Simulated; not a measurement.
```cif
data_vse2
_symmetry_space_group_name_H-M 'P 1'
_symmetry_Int_Tables_number 1
_cell_length_a 3.2801
_cell_length_b 3.2801
_cell_length_c 33.0425
_cell_angle_alpha 90.000
_cell_angle_beta 90.000
_cell_angle_gamma 120.000
_cell_volume 307.88
loop_
_atom_site_label
_atom_site_type_symbol
_atom_site_fract_x
_atom_site_fract_y
_atom_site_fract_z
_atom_site_occupancy
Se1 Se 0.66667 0.33333 0.25724 1
V2 V 0.00000 0.00000 0.30553 1
Se3 Se 0.33333 0.66667 0.35338 1
Se4 Se 0.00000 0.00000 0.44515 1
V5 V 0.33333 0.66667 0.49311 1
Se6 Se 0.66667 0.33333 0.54110 1
Se7 Se 0.66667 0.33333 0.64661 1
V8 V 0.00000 0.00000 0.69447 1
Se9 Se 0.33333 0.66667 0.74276 1
_calc_subject 'Simulated STM of 1T-VSe2, 3 layers, AB'
_calc_method 'plane-wave DFT, PBE-D3(BJ), built-in PAW; Tersoff-Hamann images (and 1 further level or step)'
_calc_program 'unnamed code'
_calc_settings_of_one_run 'cutoff 420 eV, 24×24×1 k-mesh, Fermi-Dirac occupations, smearing width 0.05 eV, collinear spin, surface 1T-VSe2, 3 layers, AB, biases (-1, -1.5, -2.5, 1, 1.5, 2.5) V, heights (3, 5) Å, starting moments -0.02 0.42 -0.02 0.02 -0.36 0.02 -0.02 0.43 -0.03 μB'
_calc_cost '4 runs, 11 min in all on 4 threads of Arm Neoverse V2, shared host (the runs of this entry)'
_calc_notes 'The run is spin-polarised, with a total moment of 0.49 μB a cell (absolute 1.70). The program’s warnings: published levels not confirmed and xc potential rough in thin density. Spin-orbit coupling is left out.'
_calc_work_function '4.97 eV'
_calc_filled_states_sample_bias_minus_1_v_setpoint_the_mean_density_at_3_a 'corrugation 0.34 Å, highest over Se'
_calc_filled_states_sample_bias_minus_1_v_setpoint_the_mean_density_at_5_a 'corrugation 0.054 Å, highest over Se'
_calc_filled_states_sample_bias_minus_1p5_v_setpoint_the_mean_density_at_3_a 'corrugation 0.33 Å, highest over Se'
_calc_filled_states_sample_bias_minus_1p5_v_setpoint_the_mean_density_at_5_a 'corrugation 0.051 Å, highest over Se'
_calc_filled_states_sample_bias_minus_2p5_v_setpoint_the_mean_density_at_3_a 'corrugation 0.39 Å, highest over Se'
_calc_filled_states_sample_bias_minus_2p5_v_setpoint_the_mean_density_at_5_a 'corrugation 0.065 Å, highest over Se'
_calc_empty_states_sample_bias_plus_1_v_setpoint_the_mean_density_at_3_a 'corrugation 0.21 Å, highest over Se'
_calc_empty_states_sample_bias_plus_1_v_setpoint_the_mean_density_at_5_a 'corrugation 0.030 Å, highest over Se'
_calc_empty_states_sample_bias_plus_1p5_v_setpoint_the_mean_density_at_3_a 'corrugation 0.13 Å, highest over Se'
_calc_empty_states_sample_bias_plus_1p5_v_setpoint_the_mean_density_at_5_a 'corrugation 0.014 Å, highest over Se'
_calc_empty_states_sample_bias_plus_2p5_v_setpoint_the_mean_density_at_3_a 'corrugation 0.10 Å, highest 1.9 Å off the nearest upper atom (Se)'
_calc_empty_states_sample_bias_plus_2p5_v_setpoint_the_mean_density_at_5_a 'corrugation 0.016 Å, highest 1.9 Å off the nearest upper atom (Se)'
```

[Logs are printed without paths, hosts, clocks, repeated set-up lines and the standing remarks that a program may print on its own settings, such as how far it seeks lower states.]

[Hosts, paths, dates, database ids (printed as entryN), source tags and the programs' standing remarks are cut or masked in the printed files.]
